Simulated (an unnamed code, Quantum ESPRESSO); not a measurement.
# How much vacuum between periodic slabs? 5 systems

How wide must the gap between images be before the potential in its middle is the vacuum level?

Set-up. Quantum ESPRESSO 7.5, PBE; structures as built, not relaxed; periodic boundaries. The level is the vacuum level over the Fermi level, or over the highest filled level of the mesh where there is a gap. The pseudopotential set stands with each system; sheets are single layers. Cells with 24 down to 8 Å between the outer atoms of neighbouring images; the level is read mid-gap.

The runs side by side:

```
              system  level at 24 Å (eV)  narrowest settled gap (Å)  error at the narrowest gap run (meV)  CPU time there over the widest's
     1T-ZrSe2 [SSSP]                5.46                          8                                    −7                              0.34
     2H-CrSe2 [SSSP]                5.15                          8                                   −10                              0.26
     2H-MoTe2 [GBRV]                4.71                          8                                   −12                              0.26
2H-WSe2 [PseudoDojo]                4.93                          8                                    −2                              0.32
2H-WTe2 [PseudoDojo]                4.47                          8                                    −7                              0.26
```

What this shows: Within 20 meV, the gap can shrink to 8 Å for all. At the narrowest gap the level lies over 3 meV lower in 4 systems and as much higher in 0.

**Limits.** Unrelaxed model sheets can be far from their real structures. Errors of a few meV are within the SCF slack. Slabs with a dipole would need a correction besides. CPU times come from shared hosts of several kinds and are rough. Magnetic sheets, graphene and its kin, series that mix a Fermi level with a valence top, and 2H sheets in mesh series are left out of these tables, since their level hangs on where the mesh or the smearing puts the zero.

Wall times in the study that this comes from, which may hold more runs than are used here (PBE, 3 atoms), on shared hosts:

| program | run | formula | k-mesh | cutoff | hardware | runs | wall time |
| --- | --- | --- | --- | --- | --- | --- | --- |
| Quantum ESPRESSO's pw.x | SCF | ZrSe2 | 6×6×1 | 45 Ry | 4 MPI ranks of AMD EPYC 9R45 (Zen 5) | 6 | 6.8 to 20 s each |
| Quantum ESPRESSO's pp.x | post-processing | ZrSe2 | – | – | 4 MPI ranks of AMD EPYC 9R45 (Zen 5) | 6 | 1.2 to 1.8 s each |
| Quantum ESPRESSO's pw.x | SCF | CrSe2 | 12×12×1 | 45 Ry | 4 MPI ranks of Intel Xeon Platinum 8488C (Sapphire Rapids) | 6 | 12 to 45 s each |
| Quantum ESPRESSO's pp.x | post-processing | CrSe2 | – | – | 4 MPI ranks of Intel Xeon Platinum 8488C (Sapphire Rapids) | 6 | 1.5 to 2.9 s each |
| Quantum ESPRESSO's pw.x | SCF | Te2Mo | 12×12×1 | 40 Ry | 4 MPI ranks of Arm Neoverse V1 | 6 | 9.2 to 35 s each |
| Quantum ESPRESSO's pp.x | post-processing | Te2Mo | – | – | 4 MPI ranks of Arm Neoverse V1 | 6 | 0.86 to 1.1 s each |
| Quantum ESPRESSO's pw.x | SCF | WSe2 | 12×12×1 | 78 Ry | 4 MPI ranks of Arm Neoverse V2 | 6 | 21 to 64 s each |
| Quantum ESPRESSO's pp.x | post-processing | WSe2 | – | – | 4 MPI ranks of Arm Neoverse V2 | 6 | 0.72 to 0.84 s each |
| Quantum ESPRESSO's pw.x | SCF | Te2W | 12×12×1 | 68 Ry | 4 MPI ranks of Intel Xeon Platinum 8259CL at 2.50GHz (Skylake/Cascade Lake) | 6 | 25 to 99 s each |
| Quantum ESPRESSO's pp.x | post-processing | Te2W | – | – | 4 MPI ranks of Intel Xeon Platinum 8259CL at 2.50GHz (Skylake/Cascade Lake) | 6 | 1.3 to 1.7 s each |

Each time is that of one step. Some steps read the files of earlier runs, which need not all be listed here.

[Logs are printed without paths, hosts, clocks, repeated set-up lines and the standing remarks that a program may print on its own settings, such as how far it seeks lower states.]
